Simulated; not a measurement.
# Simulated STM of Ta(100)-c(2x2)-Pb, hollow site

Wanted: filled- and empty-state images of Ta(100)-c(2x2)-Pb, hollow site.

Method: plane-wave DFT, PBEsol, built-in PAW, in the first sound run; inputs show where later runs differ.

Most raw output is cut from this account.

## (1) Starting point

The cell holds 11 atoms: 10 Ta and 1 Pb. Cell: a = 4.681 Å, b = 4.681 Å, c = 25.835 Å, α = 90.0°, β = 90.0°, γ = 90.0°. Vacuum lies along c.

## (2) Relaxing the slab

The structure is relaxed first, because levels and dipoles at a surface follow the positions of the outer atoms.

input.yaml

```yaml
crystal:
  lattice:
    - [4.6810468915, 0.0, 0.0]
    - [0.0, 4.6810468915, 0.0]
    - [0.0, 0.0, 25.835169068]
  atoms:
    - { symbol: Ta, position: [0.0, 0.0, 0.3290088785] }
    - { symbol: Ta, position: [0.5, 0.5, 0.3290088785] }
    - { symbol: Ta, position: [0.0, 0.5, 0.3930688424] }
    - { symbol: Ta, position: [0.5, 0.0, 0.3930688424] }
    - { symbol: Ta, position: [0.0, 0.0, 0.4571288064] }
    - { symbol: Ta, position: [0.5, 0.5, 0.4571288064] }
    - { symbol: Ta, position: [0.0, 0.5, 0.5211887704] }
    - { symbol: Ta, position: [0.5, 0.0, 0.5211887704] }
    - { symbol: Ta, position: [0.0, 0.0, 0.5852487344] }
    - { symbol: Ta, position: [0.5, 0.5, 0.5852487344] }
    - { symbol: Pb, position: [0.5, 0.0, 0.6709911215] }
kpoints:
  mp_grid: { grid: [6, 6, 1] }
hamiltonian:
  xc: pbesol
scf:
  occupations: { method: fermi_dirac, width: 0.1 }
  convergence: { dr2_threshold: 1.0e-08 }
efield:
  axis: 3
  dipole_correction: true
  ramp_position: 0.97
  ramp_width: 0.06
relax:
  f_tol: 0.015
  max_steps: 90
  constraints: [{ sites: [0, 1, 2, 3] }]
output:
  write_potential: true
  write_density: true
  volumetric_format: npy
```

Launch:

```bash
> dft run input.yaml --threads 4 --pin off --max-ram 6144MiB --backend cpu --events-out ev --progress --plain --runs-dir out
```

Elapsed: 83 s, on 4 threads of Arm Neoverse V1, shared host; peak memory 1.3 GiB.

Relaxation path:

```csv
step,energy less that of the first step (eV),largest force component (eV/Å)
1,0.0000,1.7645
2,-0.3722,1.4100
3,-0.5905,0.7267
4,-0.6964,0.1378
5,-0.7078,0.0917
6,-0.7095,0.0057
```

Forces are held to the 8 operations that the run works with; a distortion that breaks them can't arise in this run.

The atoms that moved most (Å):

```csv
atom,dx,dy,dz,length
Pb11,0.000,0.000,-0.650,0.650
Ta9,0.000,0.000,-0.203,0.203
Ta10,0.000,0.000,-0.203,0.203
Ta7,0.000,0.000,-0.070,0.070
Ta6,0.000,0.000,-0.047,0.047
Ta5,0.000,0.000,-0.047,0.047
Ta8,0.000,0.000,-0.038,0.038
```

This step gave:

* energy at zero smearing: -109812.9658 eV
* work function, upper face: 4.561 eV
* work function, lower face: 4.039 eV
* dipole along the normal: -0.06326 e·Å
* step between the vacuum levels: 0.5224 eV

The relaxation took 6 steps and lowered the energy by 0.71 eV; the largest force on the free atoms ends at 0.0057 eV/Å.

The work function of the upper face is 4.56 eV.

## (3) Band densities for the images

This step: plane-wave DFT, PBEsol, built-in PAW; Tersoff-Hamann images.

In the Tersoff-Hamann model the current follows the density of the states between the Fermi level and the bias, at the tip's place. That density is a faint tail, so the mesh is dense, empty bands are added and converged tightly, and narrow windows give the spectrum.

input.yaml

```yaml
crystal:
  lattice:
    - [4.6810468915, 0.0, 0.0]
    - [0.0, 4.6810468915, 0.0]
    - [0.0, 0.0, 25.835169068]
  atoms:
    - { symbol: Ta, position: [0.0, 0.0, 0.3290088785] }
    - { symbol: Ta, position: [0.5, 0.5, 0.3290088785] }
    - { symbol: Ta, position: [0.0, 0.5, 0.3930688424] }
    - { symbol: Ta, position: [0.5, 0.0, 0.3930688424] }
    - { symbol: Ta, position: [0.0, 0.0, 0.4552918654] }
    - { symbol: Ta, position: [0.5, 0.5, 0.4552918654] }
    - { symbol: Ta, position: [0.0, 0.5, 0.5184709789] }
    - { symbol: Ta, position: [0.5, 0.0, 0.5197072432] }
    - { symbol: Ta, position: [0.0, 0.0, 0.5773761249] }
    - { symbol: Ta, position: [0.5, 0.5, 0.5773761249] }
    - { symbol: Pb, position: [0.5, 0.0, 0.6458269281] }
kpoints:
  mp_grid: { grid: [14, 14, 1] }
hamiltonian:
  xc: pbesol
scf:
  occupations: { method: fermi_dirac, width: 0.05 }
  convergence: { dr2_threshold: 1.0e-09 }
  n_extra_bands: 23
efield:
  axis: 3
  dipole_correction: true
  ramp_position: 0.97
  ramp_width: 0.06
output:
  band_densities:
    - { e_range: [-0.3, 0] }
    - { e_range: [-1.0, 0] }
    - { e_range: [-2.0, 0] }
    - { e_range: [0, 0.3] }
    - { e_range: [0, 1.0] }
    - { e_range: [0, 2.0] }
    - { e_range: [-2.0, -1.8] }
    - { e_range: [-1.8, -1.6] }
    - { e_range: [-1.6, -1.4] }
    - { e_range: [-1.4, -1.2] }
    - { e_range: [-1.2, -1.0] }
    - { e_range: [-1.0, -0.8] }
    - { e_range: [-0.8, -0.6] }
    - { e_range: [-0.6, -0.4] }
    - { e_range: [-0.4, -0.2] }
    - { e_range: [-0.2, 0.0] }
    - { e_range: [0.0, 0.2] }
    - { e_range: [0.2, 0.4] }
    - { e_range: [0.4, 0.6] }
    - { e_range: [0.6, 0.8] }
    - { e_range: [0.8, 1.0] }
    - { e_range: [1.0, 1.2] }
    - { e_range: [1.2, 1.4] }
    - { e_range: [1.4, 1.6] }
    - { e_range: [1.6, 1.8] }
    - { e_range: [1.8, 2.0] }
  band_residual_tolerance: 0.0001
  dos: { projected: true, e_range: [-5, 4] }
  write_potential: true
  write_density: true
  volumetric_format: npy
```

Wall time 98 s (4 threads); peak memory 2.5 GiB; 6.4 min of CPU time.

Numbers from this step:

| Item | Value |
| --- | --- |
| energy at zero smearing | -109812.9832 eV |
| work function, upper face | 4.591 eV |
| work function, lower face | 4.087 eV |
| dipole along the normal | -0.06105 e·Å |
| decay constant at -0.3 V | 1.275 Å⁻¹ |
| decay constant at -1 V | 1.299 Å⁻¹ |
| decay constant at -2 V | 1.317 Å⁻¹ |
| decay constant at +0.3 V | 1.244 Å⁻¹ |
| decay constant at +1 V | 1.176 Å⁻¹ |
| decay constant at +2 V | 0.9428 Å⁻¹ |
| step between the vacuum levels | 0.5041 eV |

Tip height over the top atom over a1 and a2. Constant current at the density 8.670e-05 e/Å^3, sample bias +1 V.

Ten even steps from '0' (1.93 Å) to '9' (3.39 Å):
```
5667899999998766
5567889999988765
5567788999887765
4456778888877654
3345677777776543
1234566676665432
0123455666554321
0013455565554310
0123455666554321
1234566676665432
3345677777776543
4456778888877654
5567788999887765
5567889999988765
5667899999998766
6677899999998776
```
Columns: a1 from 0 to 0.938; rows upwards: a2 from 0 to 0.938.

Tip height over the top atom over a1 and a2. Constant current at the density 3.795e-05 e/Å^3, sample bias -0.3 V.

Values in Å, 16 rows by 16 columns:
```
2.80 2.84 2.94 3.05 3.15 3.23 3.29 3.33 3.34 3.33 3.29 3.23 3.15 3.05 2.94 2.84
2.77 2.81 2.90 3.01 3.12 3.20 3.26 3.29 3.31 3.29 3.26 3.20 3.12 3.01 2.90 2.81
2.71 2.75 2.85 2.96 3.06 3.14 3.20 3.23 3.25 3.23 3.20 3.14 3.06 2.96 2.85 2.75
2.64 2.68 2.77 2.88 2.98 3.06 3.12 3.15 3.16 3.15 3.12 3.06 2.98 2.88 2.77 2.68
2.56 2.59 2.68 2.78 2.88 2.96 3.01 3.05 3.06 3.05 3.01 2.96 2.88 2.78 2.68 2.59
2.48 2.51 2.58 2.68 2.77 2.85 2.90 2.94 2.95 2.94 2.90 2.85 2.77 2.68 2.58 2.51
2.41 2.44 2.51 2.59 2.68 2.75 2.81 2.84 2.85 2.84 2.81 2.75 2.68 2.59 2.51 2.44
2.38 2.41 2.48 2.56 2.64 2.71 2.77 2.80 2.81 2.80 2.77 2.71 2.64 2.56 2.48 2.41
2.41 2.44 2.51 2.59 2.68 2.75 2.81 2.84 2.85 2.84 2.81 2.75 2.68 2.59 2.51 2.44
2.48 2.51 2.58 2.68 2.77 2.85 2.90 2.94 2.95 2.94 2.90 2.85 2.77 2.68 2.58 2.51
2.56 2.59 2.68 2.78 2.88 2.96 3.01 3.05 3.06 3.05 3.01 2.96 2.88 2.78 2.68 2.59
2.64 2.68 2.77 2.88 2.98 3.06 3.12 3.15 3.16 3.15 3.12 3.06 2.98 2.88 2.77 2.68
2.71 2.75 2.85 2.96 3.06 3.14 3.20 3.23 3.25 3.23 3.20 3.14 3.06 2.96 2.85 2.75
2.77 2.81 2.90 3.01 3.12 3.20 3.26 3.29 3.31 3.29 3.26 3.20 3.12 3.01 2.90 2.81
2.80 2.84 2.94 3.05 3.15 3.23 3.29 3.33 3.34 3.33 3.29 3.23 3.15 3.05 2.94 2.84
2.81 2.85 2.95 3.06 3.16 3.25 3.31 3.34 3.35 3.34 3.31 3.25 3.16 3.06 2.95 2.85
```
Columns: a1 from 0 to 0.938; rows upwards: a2 from 0 to 0.938.

Tip height over the top atom over a1 and a2. Constant current at the density 8.375e-07 e/Å^3, sample bias -0.3 V.

Ten even steps from '_' (4.19 Å) to '@' (4.74 Å):
```
--==++**##%%@@@@@@@@@@%%##**++==
----==**##%%%%@@@@@@%%%%##**==--
----==++**##%%%%%%%%%%##**++==--
::::--==++**##########**++==--::
....::--==++**********++==--::..
__....::--====++++++====--::....
____....::----======----::....__
______..::------==------::..____
____....::----======----::....__
__....::--====++++++====--::....
....::--==++**********++==--::..
::::--==++**##########**++==--::
----==++**##%%%%%%%%%%##**++==--
----==**##%%%%@@@@@@%%%%##**==--
--==++**##%%@@@@@@@@@@%%##**++==
====++**##%%@@@@@@@@@@%%##**++==
```
Columns: a1 from 0 to 0.938; rows upwards: a2 from 0 to 0.938.

Tip height over the top atom over a1 and a2. Constant current at the density 4.707e-06 e/Å^3, sample bias -2 V.

Ten even steps from '0' (4.17 Å) to '9' (4.73 Å):
```
4456789999987654
4456788999887654
3345678888876543
2334567777765433
1223456666654322
0112345555543211
0012334454433210
0001234444432100
0012334454433210
0112345555543211
1223456666654322
2334567777765433
3345678888876543
4456788999887654
4456789999987654
4556789999987655
```
Columns: a1 from 0 to 0.938; rows upwards: a2 from 0 to 0.938.

Density over a1 and a2. Constant height 4.5 Å over the top atom, sample bias +1 V.

Ten even steps from '0' (0.93 × 1e-6 e/Å³) to '9' (5.04 × 1e-6 e/Å³):
```
2334678999876433
2234567888765432
1223456777654322
1122345666543221
0112234444432211
0001223333322100
0001122333221100
0000112222211000
0001122333221100
0001223333322100
0112234444432211
1122345666543221
1223456777654322
2234567888765432
2334678999876433
2334678999876433
```
Columns: a1 from 0 to 0.938; rows upwards: a2 from 0 to 0.938.

The local density of states 4 A over the top atom by energy, zero at the Fermi level; values in e/(Å³ eV):

```csv
energy (eV),mean over the cell,over Pb (atom 11),over Ta (atom 9)
-1.90,8.8e-6,1.7e-5,7.4e-6
-1.70,5.6e-6,1.2e-5,4.4e-6
-1.50,5.8e-6,1.3e-5,4.5e-6
-1.30,5.9e-6,1.4e-5,4.3e-6
-1.10,6.4e-6,1.5e-5,4.7e-6
-0.90,8.1e-6,1.6e-5,7.0e-6
-0.70,9.1e-6,1.6e-5,8.6e-6
-0.50,1.6e-5,3.0e-5,1.3e-5
-0.30,1.4e-5,3.0e-5,1.0e-5
-0.10,9.5e-6,1.9e-5,7.6e-6
0.10,5.8e-6,1.2e-5,4.5e-6
0.30,6.6e-6,1.2e-5,6.4e-6
0.50,6.8e-6,1.4e-5,5.9e-6
0.70,1.0e-5,2.5e-5,7.9e-6
0.90,1.1e-5,2.7e-5,7.8e-6
1.10,9.6e-6,2.3e-5,7.7e-6
1.30,2.1e-5,5.1e-5,1.5e-5
1.50,4.4e-5,9.5e-5,3.5e-5
1.70,1.0e-4,2.0e-4,8.2e-5
1.90,1.8e-4,3.5e-4,1.5e-4
```

States from 0 to 0.3 eV. The planar mean of the window's density by height over the top atom:

```csv
height over the top atom (Å),planar mean of the window's density (e/Å³)
1.50,6.8e-4
1.75,3.9e-4
2.00,2.2e-4
2.25,1.2e-4
2.50,6.4e-5
2.75,3.5e-5
3.00,1.9e-5
3.25,1.0e-5
3.50,5.4e-6
3.75,2.9e-6
4.00,1.6e-6
4.25,8.4e-7
4.50,4.5e-7
4.75,2.4e-7
5.00,1.3e-7
5.25,7.0e-8
5.50,3.8e-8
5.75,2.0e-8
6.00,1.1e-8
6.25,5.9e-9
6.50,3.2e-9
6.75,1.7e-9
7.00,8.5e-10
7.25,4.1e-10
```

Projected DOS per atom over height of the atomic layer and energy from the Fermi level. Layers: Ta2 Ta2 Ta2 Ta2 Ta2 Pb from below.

Ten even steps from '0' (0.08 states/eV) to '9' (3.28 states/eV), each cell a mean:
```
133320
134420
122100
111120
522131
311031
301031
410140
921121
321221
423344
424344
535451
444431
220121
121210
232321
222210
222221
012100
011100
000000
```
Columns: height of the atomic layer (Å) from 8.5 to 16.7 (not evenly spaced); rows upwards: energy from the Fermi level (eV) from -4.97 to 3.92.

Band density in the ca plane at fractional y = 0.000, with atoms of Ta and Pb within 0.2 Å of it.

Ten steps, logarithmic in the rise over the least value, from '0' (0.000 Å⁻³) to '9' (0.058 Å⁻³), each cell a mean:
```
88898754588887777789997654332100000000000000
79997655678887777789987665443210000000000000
67887666677677777778877766654210000000000000
56777877776667888877666656665321000000000000
45567988876667888876665466565421000000000000
44555887755656788755553577566421000000000000
44557888866666888865554477565421000000000000
55677888876667888876666445665421000000000000
67777766776667777777777666654321000000000000
78987655677777777788887666543210000000000000
89998655688887777799997655432100000000000000
88899754588776777788887544322100000000000000
```
Columns run along c (16.0 Å, from fractional 0.30 to 0.92 of the cell), rows up along a (4.7 Å). Atoms in or near the plane, at fractional coordinates: Ta at (0.33, 0.00), Ta at (0.39, 0.50), Ta at (0.46, 0.00), Ta at (0.52, 0.50), Ta at (0.58, 0.00), Pb at (0.65, 0.50).

Band density in the ca plane at fractional y = 0.000, with atoms of Ta and Pb within 0.2 Å of it.

Ten steps, logarithmic in the rise over the least value, from '0' (0.00 Å⁻³) to '9' (0.22 Å⁻³), each cell a mean:
```
99899766689897777899998765432100000000000000
88988766789998777899998776543210000000000000
67777777788777777777888877654310000000000000
56677888877777888877777766765321000000000000
55567998876667899976665477665421000000000000
45556887766666788865553688566421000000000000
45556888866667888876654588565421000000000000
55667888877677899876666556665421000000000000
56777777777777777777778777764321000000000000
78887767788887777788888876653210000000000000
89998766789998777899998765542110000000000000
98899866688887777898898665432100000000000000
```
Columns run along c (16.0 Å, from fractional 0.30 to 0.92 of the cell), rows up along a (4.7 Å). Atoms in or near the plane, at fractional coordinates: Ta at (0.33, 0.00), Ta at (0.39, 0.50), Ta at (0.46, 0.00), Ta at (0.52, 0.50), Ta at (0.58, 0.00), Pb at (0.65, 0.50).

Band density in the ca plane at fractional y = 0.000, with atoms of Ta and Pb within 0.2 Å of it.

Ten steps, logarithmic in the rise over the least value, from '0' (0.00 Å⁻³) to '9' (0.37 Å⁻³), each cell a mean:
```
99999876789998777899998765432100000000000000
89998777789998777899998766543210000000000000
77888877888888878888888776654310000000000000
66778888887778899887777666765321000000000000
56678999987778999987665466676421000000000000
56667888876667888876663688666431000000000000
56678999976667999977664587666431000000000000
56778999987778999987776555665421000000000000
67788888888778888888777777664321000000000000
78988777889988777889988776543210000000000000
99999876789998777899998765432110000000000000
99889876689887677898898654432100000000000000
```
Columns run along c (16.0 Å, from fractional 0.30 to 0.92 of the cell), rows up along a (4.7 Å). Atoms in or near the plane, at fractional coordinates: Ta at (0.33, 0.00), Ta at (0.39, 0.50), Ta at (0.46, 0.00), Ta at (0.52, 0.50), Ta at (0.58, 0.00), Pb at (0.65, 0.50).

By hand: a state at energy E under a flat barrier decays with κ = 0.512 √(barrier in eV) Å⁻¹. For the window at +0.3 V the mean barrier is 4.59 − (+0.15) = 4.44 eV, so κ = 1.08 Å⁻¹ for states at the zone centre; the fit gives 1.24 Å⁻¹. It is larger, as for states with momentum along the surface, which decay faster.

Over the biases and setpoints the corrugation runs from 0.53 to 1.5 Å.

## (4) Another functional: hamiltonian.xc = "rpbe"

This step: plane-wave DFT, RPBE, built-in PAW; Tersoff-Hamann images, but for the change named below.

The geometry is kept and the functional is RPBE; other changes against the main runs: but for the change named below files.

input.yaml, the sections that differ from step 3:

```yaml
hamiltonian:
  xc: rpbe
output:
  band_densities: [{ e_range: [-1.0, 0] }, { e_range: [0, 1.0] }]
  write_potential: true
  write_density: true
  volumetric_format: npy
# crystal, kpoints, scf, efield: as in step 3
```

Wall time 91 s (4 threads); peak memory 2.5 GiB; 5.9 min of CPU time.

This step gave:

- energy at zero smearing: -111363.7804 eV
- work function, upper face: 4.390 eV
- work function, lower face: 3.881 eV
- dipole along the normal: -0.06169 e·Å
- decay constant at -1 V: 1.268 Å⁻¹
- decay constant at +1 V: 1.135 Å⁻¹
- step between the vacuum levels: 0.5094 eV

Tip height over the top atom over a1 and a2. Constant current at the density 1.757e-04 e/Å^3, sample bias -1 V.

Ten even steps from '0' (2.36 Å) to '9' (3.33 Å):
```
4567889999988765
4456789999987654
4456788898887654
3345677888776543
2234566777665432
1123455666554321
0012344555443210
0012344454443210
0012344555443210
1123455666554321
2234566777665432
3345677888776543
4456788898887654
4456789999987654
4567889999988765
5567899999998765
```
Columns: a1 from 0 to 0.938; rows upwards: a2 from 0 to 0.938.

Tip height over the top atom over a1 and a2. Constant current at the density 1.021e-04 e/Å^3, sample bias +1 V.

Ten even steps from '_' (1.84 Å) to '@' (3.40 Å):
```
****####%%@@@@@@@@@@@@@@%%####**
++****##%%%%@@@@@@@@@@%%%%##****
++++**####%%%%@@@@@@%%%%####**++
====++**####%%%%%%%%%%####**++==
----==++**######%%######**++==--
::::--==++****######****++==--::
__..::--==++**********++==--::..
____::--==++++******++++==--::__
__..::--==++**********++==--::..
::::--==++****######****++==--::
----==++**######%%######**++==--
====++**####%%%%%%%%%%####**++==
++++**####%%%%@@@@@@%%%%####**++
++****##%%%%@@@@@@@@@@%%%%##****
****####%%@@@@@@@@@@@@@@%%####**
****##%%%%@@@@@@@@@@@@@@%%%%##**
```
Columns: a1 from 0 to 0.938; rows upwards: a2 from 0 to 0.938.

The work function comes to 4.39 eV, -0.20 eV from the first level.

## (5) Another functional: hamiltonian.xc = "lda"

This step: plane-wave DFT, LDA, built-in PAW; Tersoff-Hamann images, but for the change named below.

The geometry is kept and the functional is LDA; other changes against the main runs: but for the change named below files.

input.yaml, as its differences from that of step 4:

```diff
@@ -20,3 +20,3 @@
 hamiltonian:
-  xc: rpbe
+  xc: lda
 scf:
```

Elapsed: 86 s, on 4 threads; peak memory 2.5 GiB; 5.6 min of CPU time.

This step gave:

```yaml
energy_at_zero_smearing: -108421.0479 eV
work_function_upper_face: 4.791 eV
work_function_lower_face: 4.237 eV
dipole_along_the_normal: -0.06718 e·Å
decay_constant_at_minus_1_v: 1.323 Å⁻¹
decay_constant_at_plus_1_v: 1.210 Å⁻¹
step_between_the_vacuum_levels: 0.5547 eV
```

Tip height over the top atom over a1 and a2. Constant current at the density 1.514e-04 e/Å^3, sample bias -1 V.

Ten even steps from '0' (2.42 Å) to '9' (3.31 Å):
```
4567889999988765
4456789999987654
3456778888877654
3345677888776543
2234566777665432
1123455666554321
0012344555443210
0012334454433210
0012344555443210
1123455666554321
2234566777665432
3345677888776543
3456778888877654
4456789999987654
4567889999988765
5567889999988765
```
Columns: a1 from 0 to 0.938; rows upwards: a2 from 0 to 0.938.

(Continued in part 2 of 2.)

[Logs are printed without paths, hosts, clocks, repeated set-up lines and the standing remarks that a program may print on its own settings, such as how far it seeks lower states.]

[Hosts, paths, dates, database ids (printed as entryN), source tags and the programs' standing remarks are cut or masked in the printed files.]
